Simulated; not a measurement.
# Slab bands of Cu(111)-(√3×√3)R30°-Ge surface alloy, part 2 of 3

Wanted: the bands of Cu(111)-(√3×√3)R30°-Ge surface alloy, and its levels against the vacuum.

Plane-wave DFT, PBE, built-in PAW (the session's first sound run).

So far, work function, upper face (eV): step 2 (relaxation) 4.61.

**3. Bands and layer weights**

Projections on the atoms tell how each level spreads over the atomic layers. In a slab this thin or layered, weight on the outer layers doesn't make a level a surface state.

Input file input.yaml:

```yaml
crystal:
  lattice:
    - [4.4213289857, 0.0, 0.0]
    - [2.2106644929, 3.8289832201, 0.0]
    - [0.0, 0.0, 26.9369378871]
  atoms:
    - { symbol: Cu, position: [1.7e-09, 0.3333333317, 0.3341137006] }
    - { symbol: Cu, position: [0.3333333317, 0.6666666667, 0.3341137006] }
    - { symbol: Cu, position: [0.6666666667, 1.7e-09, 0.3341137006] }
    - { symbol: Cu, position: [0.0, 0.0, 0.4114882886] }
    - { symbol: Cu, position: [0.3333333333, 0.3333333333, 0.4114882886] }
    - { symbol: Cu, position: [0.6666666667, 0.6666666667, 0.4114882886] }
    - { symbol: Cu, position: [0.0013313591, 0.6666666667, 0.489357295] }
    - { symbol: Cu, position: [0.3320019742, 0.0013313591, 0.489357295] }
    - { symbol: Cu, position: [0.6666666667, 0.3320019742, 0.489357295] }
    - { symbol: Cu, position: [-0.0013918325, 0.3347251658, 0.5672089494] }
    - { symbol: Cu, position: [0.3347251658, 0.6666666667, 0.5672089494] }
    - { symbol: Cu, position: [0.6666666667, -0.0013918325, 0.5672089494] }
    - { symbol: Cu, position: [0.0, 0.0, 0.6472213696] }
    - { symbol: Cu, position: [0.3333333333, 0.3333333333, 0.6472213696] }
    - { symbol: Ge, position: [0.6666666667, 0.6666666667, 0.6515907661] }
kpoints:
  mp_grid: { grid: [12, 12, 1] }
  band_path:
    path: [[0, 0, 0], [0.5, 0, 0], [0.66666667, 0.33333333, 0], [0, 0, 0]]
    npoints: 24
hamiltonian:
  xc: pbe
scf:
  occupations: { method: fermi_dirac, width: 0.05 }
  convergence: { dr2_threshold: 1.0e-09 }
efield:
  axis: 3
  dipole_correction: true
  ramp_position: 0.97
  ramp_width: 0.06
output:
  fatbands: true
  dos: { projected: true, e_range: [-8, 5] }
  write_potential: true
  write_density: true
  volumetric_format: npy
  elf: true
```

Run with:

```sh
$ dft run input.yaml --threads 8 --pin off --max-ram 12288MiB --backend cpu --events-out ev --progress --plain --runs-dir out
```

Numbers of over 12 decimals in the logs are rounded to 6 here.

What it wrote:

```text
[...]
Crystal: 15 atoms, lattice volume = 456.021 Å³
Basis set: ecut = 420 eV, 8965 PW (Γ)
Bands: 168, of which v1, the nominal top of the filled ones, is band 140 counted from 1 (139 counted from 0)
Symmetry: 6 space group operations
[...]
k-points: 19 of 144 (time reversal used)
[...]
SCF iter   1: F=—  HF=-97045.361954 eV  |F-HF|=—  |Δ(HF+E_count)|=         —  Δρ=2.02e-3  dr2=9.18e-2  ethr=1.77e-3  p=0.014 e·Å  D=5.49e-3 V/Å  ΔV_dip=-0.15 eV  dr2_dipole=4.67e-3  V_vac-E_F(+/−)=4.58/4.73 eV  ⟨swp⟩=6.9  Hψ=13014  notcnv=0  defer=201
[...]
SCF iter  13: F=-97045.374355 eV  HF=-97045.374355 eV  |F-HF|=2.76e-9  |Δ(HF+E_count)|=   1.21e-8  Δρ=4.00e-7  dr2=9.31e-10  ethr=1.00e-12  p=0.019 e·Å  D=7.56e-3 V/Å  ΔV_dip=-0.20 eV  dr2_dipole=1.35e-10  V_vac-E_F(+/−)=4.62/4.83 eV  ⟨swp⟩=13.7  Hψ=15930  notcnv=0
SCF 1 converged in 13 iterations: F = -97045.374355 eV  dr2 = 9.31e-10
[...]
NSCF: frozen V_eff on 73 k-points
efield: sawtooth ramp at fractional position 0.9700 (kept from the solve that this one continues, or follows in the run), width 0.0600; the density the first Hamiltonian is built on has a dipole p = 0.019 e·Å; the dipole correction subtracts the counter field D = 7.56e-3 V/Å, which shifts the + side's vacuum level by -0.20 eV against the − side's; the planar-averaged density in the ramp window peaks in size at 2.0e-5 e/Å³
[...]
SCF converged after 13 iterations
Free energy (F): -97045.374355 eV
[...]
Internal energy: -97045.327395 eV  (E = F + TS)
E sigma→0 (E₀):  -97045.350875 eV
Entropy (-TS):   -0.046960 eV (-3.131 meV/atom)
Fermi energy:    3.750157 eV
Dipole field:    D = 0.007552 V/Å  (p = 0.019031 e·Å, saw-weighted, corrected)
Work function:   Φ+ = 4.6221 eV   Φ− = 4.8255 eV
[...]
--- Band table (eV; the first three rows and the last of 19) ---
  k-point 0: bands = [... 136 lower, 3.1243, 4.6464, 5.5004, 5.5004, 6.6038, 6.6038, 7.1034, 7.1725, ... 24 higher]
  k-point 1: bands = [... 136 lower, 3.3357, 4.2063, 5.0392, 5.4126, 5.8653, 6.3967, 6.5035, 6.7185, ... 24 higher]
  k-point 2: bands = [... 136 lower, 3.4142, 3.8066, 4.3331, 4.6393, 5.0468, 5.4753, 5.7014, 6.1979, ... 24 higher]
  k-point 18: bands = [... 136 lower, 2.1856, 2.1974, 2.2898, 2.2898, 3.2585, 3.6668, 3.6668, 4.9582, ... 24 higher]
```

Elapsed: 5.6 min, on 8 threads of Arm Neoverse N1, shared host; peak memory 5.7 GiB; 44 min of CPU time.

Reading the cycles: dr2 is the Hartree energy of the density residual (eV), the measure of convergence; HF is the Harris–Foulkes estimate of the energy, which meets the free energy F at convergence.

This step gave:

```yaml
energy_at_zero_smearing: -97045.3509 eV
work_function_upper_face: 4.622 eV
dipole_along_the_normal: 0.01903 e·Å
step_between_the_vacuum_levels: -0.2034 eV
```

The density of states has structure finer than the step of the table below, so its rows give means over 0.5 eV, whole bins alone (the curve runs from -8 to 2 eV). Peaks (eV: height): -3.08: 71.8, -2.92: 68.2, -2.85: 77.0, -2.72: 87.1, -2.36: 81.7, -1.71: 79.2, -1.61: 89.4.

Table of density of states by energy, zero at the Fermi level; means over each step:

energy (eV), density of states (states/eV a cell) and a bar:
```
     -7.5        1.4 
     -7.0        2.0 
     -6.5        2.7 #
     -6.0        3.0 #
     -5.5        4.1 ##
     -5.0        9.7 #####
     -4.5       16.8 #########
     -4.0       28.5 ################
     -3.5       35.9 #####################
     -3.0       50.3 #############################
     -2.5       49.8 #############################
     -2.0       51.3 ##############################
     -1.5       35.0 ####################
     -1.0        6.5 ###
     -0.5        5.1 ##
      0.0        5.2 ##
      0.5        4.9 ##
      1.0        4.6 ##
      1.5        4.2 ##
```

Projected DOS per atom over height of the atomic layer and energy from the Fermi level. Layers: Cu3 Cu3 Cu3 Cu3 Cu2Ge from below.

Values in states/eV, 22 rows by 5 columns, each cell a mean:
```
0.17 0.19 0.16 0.15 0.26
0.14 0.14 0.11 0.12 0.19
0.24 0.21 0.19 0.19 0.29
0.24 0.22 0.22 0.20 0.31
0.31 0.26 0.25 0.27 0.38
0.32 0.27 0.28 0.27 0.36
0.38 0.32 0.35 0.38 0.50
2.79 2.30 1.82 1.26 0.57
4.95 3.82 3.88 3.93 2.12
3.70 2.72 3.09 3.51 2.93
4.83 3.63 3.66 3.38 2.93
2.03 2.79 3.04 3.21 3.00
1.73 2.16 2.09 2.38 2.19
1.24 2.42 2.25 2.09 0.97
0.59 1.30 1.20 1.17 0.61
0.38 0.67 0.71 0.64 0.46
0.22 0.27 0.32 0.29 0.32
0.18 0.20 0.23 0.24 0.23
0.11 0.18 0.14 0.22 0.19
0.10 0.16 0.17 0.16 0.08
0.09 0.15 0.16 0.10 0.04
0.04 0.11 0.10 0.03 0.01
```
Columns: height of the atomic layer (Å) from 9 to 17.5; rows upwards: energy from the Fermi level (eV) from -7.96 to 1.95.

Electronic bands along the path, in eV, zero at the Fermi level:

```
  point  band 138  band 139  band 140  band 141  band 142  band 143  band 144  band 145
      Γ      0.90      1.75      1.75      2.85      2.85      3.35      3.42      3.42
halfway     -0.11     -0.08      0.56      0.64      0.88      1.32      1.88      1.99
      M     -1.27     -0.68     -0.45     -0.21      0.37      0.80      1.02      1.31
halfway     -1.40     -1.13     -0.72     -0.50     -0.38      0.68      1.08      1.47
      K     -1.55     -1.46     -1.46     -0.49     -0.08     -0.08      1.21      1.95
halfway     -0.51     -0.13     -0.12      0.48      0.57      0.95      1.78      1.95
      Γ      0.90      1.75      1.75      2.85      2.85      3.35      3.42      3.42
```

Electrostatic potential energy in the ca plane at fractional y = 0.667, with atoms of Cu and Ge within 0.2 Å of it. With pseudopotentials it is smooth inside the atoms' cores, unlike the true potential.

Ten even steps from '0' (-47 eV) to '9' (8 eV), each cell a mean:
```
99999999610048999999988899999999999999999999
99976688853479998999875679999999999999999999
99841148988899999998742358999999999999999999
99710017999999999998521137999999999999999999
99720027999999998998631247999999999999999999
78863368999999875688754468999999999999999999
37988889999999620268887789999999999999999999
06999999999998400048999999999999999999999999
16999999998998500058999999999999999999999999
58999999876688743479998999999999999999999999
89999999730158988899999999999999999999999999
99999998500038999999999999999999999999999999
```
Columns run along c (16.0 Å, from fractional 0.35 to 0.95 of the cell; values clipped at the 3rd and 97th percentile), rows up along a (4.4 Å). Atoms in or near the plane, at fractional coordinates: Cu at (0.41, 0.67), Cu at (0.49, 0.00), Cu at (0.57, 0.33), Ge at (0.65, 0.67).

ELF in the ca plane at fractional y = 0.667, with atoms of Cu and Ge within 0.2 Å of it. It is the smooth field of the valence electrons, not physical close to the nuclei.

Ten even steps from '0' (0.00) to '9' (0.84), each cell a mean:
```
22222232237522332222345665320000000000000000
22212222222222322233444556531000000000000000
32224422222222222334321245641000000000000000
32238832233222223344310035642000000000000000
32236632332222222234310135642000000000000000
22222222322222222223433356631000000000000000
22222222222232235322445566421000000000000000
42233222223332259622345554310000000000000000
32233222222232247522333333210000000000000000
22222222222222222212222232210000000000000000
22222232224422222222222332210000000000000000
32223332249722333222234443210000000000000000
```
Columns run along c (16.0 Å, from fractional 0.35 to 0.95 of the cell), rows up along a (4.4 Å). Atoms in or near the plane, at fractional coordinates: Cu at (0.41, 0.67), Cu at (0.49, 0.00), Cu at (0.57, 0.33), Ge at (0.65, 0.67).

Valence density in the ca plane at fractional y = 0.667, with atoms of Cu and Ge within 0.2 Å of it. It is the smooth field of the valence electrons, not physical close to the nuclei.

Ten steps, logarithmic in the rise over the least value, from '0' (0 e/Å³) to '9' (48 e/Å³), each cell a mean:
```
00000000258741000000001100000000000000000000
00012210124310000000012110000000000000000000
00146631011100000000136521000000000000000000
00269951000000000000159841000000000000000000
00158841000000000000148731000000000000000000
11124421000000122210123310000000000000000000
41011100000000257521011100000000000000000000
62000000000001379831000000000000000000000000
52000000000001268731000000000000000000000000
21000000012210134310000000000000000000000000
10000000147631011100000000000000000000000000
00000000269841000000000000000000000000000000
```
Columns run along c (16.0 Å, from fractional 0.35 to 0.95 of the cell), rows up along a (4.4 Å). Atoms in or near the plane, at fractional coordinates: Cu at (0.41, 0.67), Cu at (0.49, 0.00), Cu at (0.57, 0.33), Ge at (0.65, 0.67).

The work function of the upper face is 4.62 eV.

**4. With spin-orbit coupling**

This step: plane-wave DFT, PBE, fully relativistic PAW with spin-orbit coupling.

Heavy atoms split their bands by spin-orbit coupling, so the bands are run again with fully relativistic files.

input.yaml: that of step 3 with these lines changed.

```diff
@@ -21,12 +21,11 @@
     - { symbol: Ge, position: [0.6666666667, 0.6666666667, 0.6515907661] }
-kpoints:
-  mp_grid: { grid: [12, 12, 1] }
-  band_path:
-    path: [[0, 0, 0], [0.5, 0, 0], [0.66666667, 0.33333333, 0], [0, 0, 0]]
-    npoints: 24
 hamiltonian:
   xc: pbe
+  pseudopotentials: { kind: paw_fr }
+magnetization:
+  noncollinear: true
+  spin_orbit: true
 scf:
   occupations: { method: fermi_dirac, width: 0.05 }
-  convergence: { dr2_threshold: 1.0e-09 }
+  convergence: { dr2_threshold: 1.0e-08 }
 efield:
@@ -38,3 +37,2 @@
   fatbands: true
-  dos: { projected: true, e_range: [-8, 5] }
   write_potential: true
@@ -42,2 +40,6 @@
   volumetric_format: npy
-  elf: true
+kpoints:
+  mp_grid: { grid: [12, 12, 1] }
+  band_path:
+    path: [[0, 0, 0], [0.5, 0, 0], [0.66666667, 0.33333333, 0], [0, 0, 0]]
+    npoints: 14
```

What it wrote:

```text
[...]
non-collinear run that drives no moment, with spin-orbit: no starting moment large enough to seed its density (crystal.atoms[].spin), no starting occupations that ask for one, no magnetisation constraint and no magnetic field, so the semilocal B_xc is pinned to zero
Crystal: 15 atoms, lattice volume = 456.021 Å³
Basis set: ecut = 420 eV, 8965 PW (Γ)
Bands: 336, of which v1, the nominal top of the filled ones, is band 280 counted from 1 (279 counted from 0)
Symmetry: 6 space group operations + 6 with time reversal
[...]
k-points: 19 of 144 (time reversal used)
Projection manifold: j_resolved (fully-relativistic pseudo-atomic orbitals)
[...]
SCF iter   1: F=—  HF=-97063.184956 eV  |F-HF|=—  |Δ(HF+E_count)|=         —  Δρ=1.57e-1  dr2=7.28e1  dr2_m=0.00e0 (ungated)  ethr=3.10e-3  |M|=0.00e0 ∫|m|=0.00e0 μB  |m|>n=0.0e0 m-floor=0.0e0 τ_xc=0.0e0  β_m=1.00  p=-0.000 e·Å  D=-5.67e-7 V/Å  ΔV_dip=0.00 eV  dr2_dipole=5.08e-1  V_vac-E_F(+/−)=4.39/4.39 eV  ⟨swp⟩=9.9  Hψ=35783  notcnv=0  defer=646
[...]
spin=Noncollinear: LDOS preconditioning applied to the charge; magnetization (m_x, m_y, m_z) channels mix plain (no charge-response kernel on spin).
SCF iter   2: F=—  HF=-97125.554852 eV  |F-HF|=—  |Δ(HF+E_count)|=    6.24e1  Δρ=2.93e-1  dr2=2.24e2  dr2_m=0.00e0 (ungated)  ethr=3.10e-3  |M|=0.00e0 ∫|m|=0.00e0 μB  |m|>n=0.0e0 m-floor=0.0e0 τ_xc=0.0e0  β_m=0.54  p=0.100 e·Å  D=3.96e-2 V/Å  ΔV_dip=-1.07 eV  dr2_dipole=2.37e0  V_vac-E_F(+/−)=2.57/3.64 eV  ⟨swp⟩=3.5  Hψ=16433  notcnv=0  defer=826  recentre
[...]
SCF iter  16: F=-97050.613997 eV  HF=-97050.613997 eV  |F-HF|=1.12e-8  |Δ(HF+E_count)|=   3.16e-9  Δρ=6.04e-7  dr2=3.06e-9  dr2_m=0.00e0 (ungated)  ethr=3.57e-12  |M|=0.00e0 ∫|m|=0.00e0 μB  |m|>n=0.0e0 m-floor=0.0e0 τ_xc=0.0e0  p=0.019 e·Å  D=7.61e-3 V/Å  ΔV_dip=-0.20 eV  dr2_dipole=1.90e-10  V_vac-E_F(+/−)=4.62/4.83 eV  ⟨swp⟩=13.4  Hψ=34536  notcnv=0
SCF 1 converged in 16 iterations: F = -97050.613997 eV  dr2 = 3.06e-9
[...]
WARN: The input density's exchange-correlation potential varies sharply where the density is thin. Do not read a vacuum level from v_tot or v_xc, or from such a field of the output density. On a cell that repeats whose density bears no net charge and no dipole along the vacuum's axis use v_es (v_loc + v_h of the components); under efield.dipole_correction with no amplitude use v_es + v_field, which holds any external [...]
SCF converged after 16 iterations
Magnetization: |M| = 0.0000 μB,  M = (+0.0000, +0.0000, +0.0000) μB
Absolute magnetization: 0.0000 μB (∫|m|)
  site 0: m = (+0.0000, +0.0000, +0.0000) μB, |m| = 0.0000 μB  (R = 1.05 Å)
  site 1: m = (+0.0000, +0.0000, +0.0000) μB, |m| = 0.0000 μB  (R = 1.05 Å)
  site 2: m = (+0.0000, +0.0000, +0.0000) μB, |m| = 0.0000 μB  (R = 1.05 Å)
  site 3: m = (+0.0000, +0.0000, +0.0000) μB, |m| = 0.0000 μB  (R = 1.05 Å)
  site 4: m = (+0.0000, +0.0000, +0.0000) μB, |m| = 0.0000 μB  (R = 1.05 Å)
  site 5: m = (+0.0000, +0.0000, +0.0000) μB, |m| = 0.0000 μB  (R = 1.05 Å)
  site 6: m = (+0.0000, +0.0000, +0.0000) μB, |m| = 0.0000 μB  (R = 1.05 Å)
  site 7: m = (+0.0000, +0.0000, +0.0000) μB, |m| = 0.0000 μB  (R = 1.05 Å)
  site 8: m = (+0.0000, +0.0000, +0.0000) μB, |m| = 0.0000 μB  (R = 1.05 Å)
  site 9: m = (+0.0000, +0.0000, +0.0000) μB, |m| = 0.0000 μB  (R = 1.05 Å)
  site 10: m = (+0.0000, +0.0000, +0.0000) μB, |m| = 0.0000 μB  (R = 1.05 Å)
  site 11: m = (+0.0000, +0.0000, +0.0000) μB, |m| = 0.0000 μB  (R = 1.05 Å)
  site 12: m = (+0.0000, +0.0000, +0.0000) μB, |m| = 0.0000 μB  (R = 1.05 Å)
  site 13: m = (+0.0000, +0.0000, +0.0000) μB, |m| = 0.0000 μB  (R = 1.05 Å)
  site 14: m = (+0.0000, +0.0000, +0.0000) μB, |m| = 0.0000 μB  (R = 1.05 Å)
Free energy (F): -97050.613997 eV
[...]
Internal energy: -97050.566957 eV  (E = F + TS)
E sigma→0 (E₀):  -97050.590477 eV
Entropy (-TS):   -0.047039 eV (-3.136 meV/atom)
Fermi energy:    3.751179 eV
Dipole field:    D = 0.007621 V/Å  (p = 0.019206 e·Å, saw-weighted, corrected)
Work function:   Φ+ = 4.6214 eV   Φ− = 4.8267 eV
[...]
--- Band table (eV; the first three rows and the last of 19) ---
  k-point 0: bands = [... 276 lower, 5.4919, 5.4919, 5.5070, 5.5070, 6.5762, 6.5762, 6.6280, 6.6280, ... 52 higher]
  k-point 1: bands = [... 276 lower, 5.0350, 5.0419, 5.4038, 5.4193, 5.8613, 5.8669, 6.3946, 6.3957, ... 52 higher]
  k-point 2: bands = [... 276 lower, 4.3271, 4.3388, 4.6376, 4.6409, 5.0382, 5.0540, 5.4689, 5.4794, ... 52 higher]
  k-point 18: bands = [... 276 lower, 2.3005, 2.3065, 2.3065, 2.3150, 3.2613, 3.2613, 3.6583, 3.6683, ... 52 higher]
```

Run time: 43 min. Hardware: 8 threads; peak memory 11 GiB.

Numbers from this step:

```
energy at zero smearing        : -97050.5905 eV
work function, upper face      : 4.621 eV
work function, lower face      : 4.827 eV
dipole along the normal        : 0.01921 e·Å
step between the vacuum levels : -0.2053 eV
```

The electronic bands at the labelled points (eV, zero at the Fermi level):

```
  point  band 279  band 280  band 281  band 282  band 283  band 284  band 285  band 286
      Γ      1.76      1.76      2.83      2.83      2.88      2.88      3.35      3.35
halfway      0.56      0.56      0.62      0.65      0.87      0.89      1.32      1.32
      M     -0.45     -0.45     -0.21     -0.21      0.37      0.37      0.80      0.80
halfway     -0.72     -0.71     -0.50     -0.50     -0.38     -0.38      0.68      0.68
      K     -1.44     -1.44     -0.49     -0.49     -0.09     -0.08     -0.08     -0.07
halfway     -0.12     -0.11      0.47      0.48      0.57      0.57      0.93      0.96
      Γ      1.76      1.76      2.83      2.83      2.88      2.88      3.35      3.35
```

The work function of the upper face is 4.62 eV.

**5. Close to the zone centre**

A Rashba splitting shows at small k, so a short path out of the zone centre is sampled finely.

input.yaml: that of step 4 with these lines changed.

```diff
@@ -42,4 +42,2 @@
   mp_grid: { grid: [12, 12, 1] }
-  band_path:
-    path: [[0, 0, 0], [0.5, 0, 0], [0.66666667, 0.33333333, 0], [0, 0, 0]]
-    npoints: 14
+  band_path: { path: [[0, 0, 0], [0.1828, 0, 0]], npoints: 30 }
```

What it wrote:

```text
[...]
Crystal: 15 atoms, lattice volume = 456.021 Å³
Basis set: ecut = 420 eV, 8965 PW (Γ)
Bands: 336, of which v1, the nominal top of the filled ones, is band 280 counted from 1 (279 counted from 0)
Symmetry: 6 space group operations + 6 with time reversal
[...]
k-points: 19 of 144 (time reversal used)
Projection manifold: j_resolved (fully-relativistic pseudo-atomic orbitals)
[...]
SCF iter   1: F=—  HF=-97063.184956 eV  |F-HF|=—  |Δ(HF+E_count)|=         —  Δρ=1.57e-1  dr2=7.28e1  dr2_m=0.00e0 (ungated)  ethr=3.10e-3  |M|=0.00e0 ∫|m|=0.00e0 μB  |m|>n=0.0e0 m-floor=0.0e0 τ_xc=0.0e0  β_m=1.00  p=-0.000 e·Å  D=-5.67e-7 V/Å  ΔV_dip=0.00 eV  dr2_dipole=5.08e-1  V_vac-E_F(+/−)=4.39/4.39 eV  ⟨swp⟩=9.9  Hψ=35783  notcnv=0  defer=646
[...]
SCF iter  16: F=-97050.613997 eV  HF=-97050.613997 eV  |F-HF|=1.12e-8  |Δ(HF+E_count)|=   3.16e-9  Δρ=6.04e-7  dr2=3.06e-9  dr2_m=0.00e0 (ungated)  ethr=3.57e-12  |M|=0.00e0 ∫|m|=0.00e0 μB  |m|>n=0.0e0 m-floor=0.0e0 τ_xc=0.0e0  p=0.019 e·Å  D=7.61e-3 V/Å  ΔV_dip=-0.20 eV  dr2_dipole=1.90e-10  V_vac-E_F(+/−)=4.62/4.83 eV  ⟨swp⟩=13.4  Hψ=34536  notcnv=0
SCF 1 converged in 16 iterations: F = -97050.613997 eV  dr2 = 3.06e-9
[...]
SCF converged after 16 iterations
Magnetization: |M| = 0.0000 μB,  M = (+0.0000, +0.0000, +0.0000) μB
Absolute magnetization: 0.0000 μB (∫|m|)
  site 0: m = (+0.0000, +0.0000, +0.0000) μB, |m| = 0.0000 μB  (R = 1.05 Å)
  site 1: m = (+0.0000, +0.0000, +0.0000) μB, |m| = 0.0000 μB  (R = 1.05 Å)
  site 2: m = (+0.0000, +0.0000, +0.0000) μB, |m| = 0.0000 μB  (R = 1.05 Å)
  site 3: m = (+0.0000, +0.0000, +0.0000) μB, |m| = 0.0000 μB  (R = 1.05 Å)
  site 4: m = (+0.0000, +0.0000, +0.0000) μB, |m| = 0.0000 μB  (R = 1.05 Å)
  site 5: m = (+0.0000, +0.0000, +0.0000) μB, |m| = 0.0000 μB  (R = 1.05 Å)
  site 6: m = (+0.0000, +0.0000, +0.0000) μB, |m| = 0.0000 μB  (R = 1.05 Å)
  site 7: m = (+0.0000, +0.0000, +0.0000) μB, |m| = 0.0000 μB  (R = 1.05 Å)
  site 8: m = (+0.0000, +0.0000, +0.0000) μB, |m| = 0.0000 μB  (R = 1.05 Å)
  site 9: m = (+0.0000, +0.0000, +0.0000) μB, |m| = 0.0000 μB  (R = 1.05 Å)
  site 10: m = (+0.0000, +0.0000, +0.0000) μB, |m| = 0.0000 μB  (R = 1.05 Å)
  site 11: m = (+0.0000, +0.0000, +0.0000) μB, |m| = 0.0000 μB  (R = 1.05 Å)
  site 12: m = (+0.0000, +0.0000, +0.0000) μB, |m| = 0.0000 μB  (R = 1.05 Å)
  site 13: m = (+0.0000, +0.0000, +0.0000) μB, |m| = 0.0000 μB  (R = 1.05 Å)
  site 14: m = (+0.0000, +0.0000, +0.0000) μB, |m| = 0.0000 μB  (R = 1.05 Å)
Free energy (F): -97050.613997 eV
[...]
Internal energy: -97050.566957 eV  (E = F + TS)
E sigma→0 (E₀):  -97050.590477 eV
Entropy (-TS):   -0.047039 eV (-3.136 meV/atom)
Fermi energy:    3.751179 eV
Dipole field:    D = 0.007621 V/Å  (p = 0.019206 e·Å, saw-weighted, corrected)
Work function:   Φ+ = 4.6214 eV   Φ− = 4.8267 eV
[...]
--- Band table (eV; the first three rows and the last of 19) ---
  k-point 0: bands = [... 276 lower, 5.4919, 5.4919, 5.5070, 5.5070, 6.5762, 6.5762, 6.6280, 6.6280, ... 52 higher]
  k-point 1: bands = [... 276 lower, 5.0350, 5.0419, 5.4038, 5.4193, 5.8613, 5.8669, 6.3946, 6.3957, ... 52 higher]
  k-point 2: bands = [... 276 lower, 4.3271, 4.3388, 4.6376, 4.6409, 5.0382, 5.0540, 5.4689, 5.4794, ... 52 higher]
  k-point 18: bands = [... 276 lower, 2.3005, 2.3065, 2.3065, 2.3150, 3.2613, 3.2613, 3.6583, 3.6683, ... 52 higher]
```

The job ended after 35 min (8 threads; peak memory 11 GiB).

[end of part 2 of 3]

[Logs are printed without paths, hosts, clocks, repeated set-up lines and the standing remarks that a program may print on its own settings, such as how far it seeks lower states.]

[Hosts, paths, dates, database ids (printed as entryN), source tags and the programs' standing remarks are cut or masked in the printed files.]

[Maps of the electrostatic potential energy from the program leave out the sawtooth potential of an applied field or a dipole correction, so their vacuum need not be flat; planar profiles and work functions include it.]

[The density of states shown here was stored with 400 of the rows of the run's finer table, so its peaks can read low, often by over a quarter, or be missed, and its means over a window can be off by a tenth or more.]
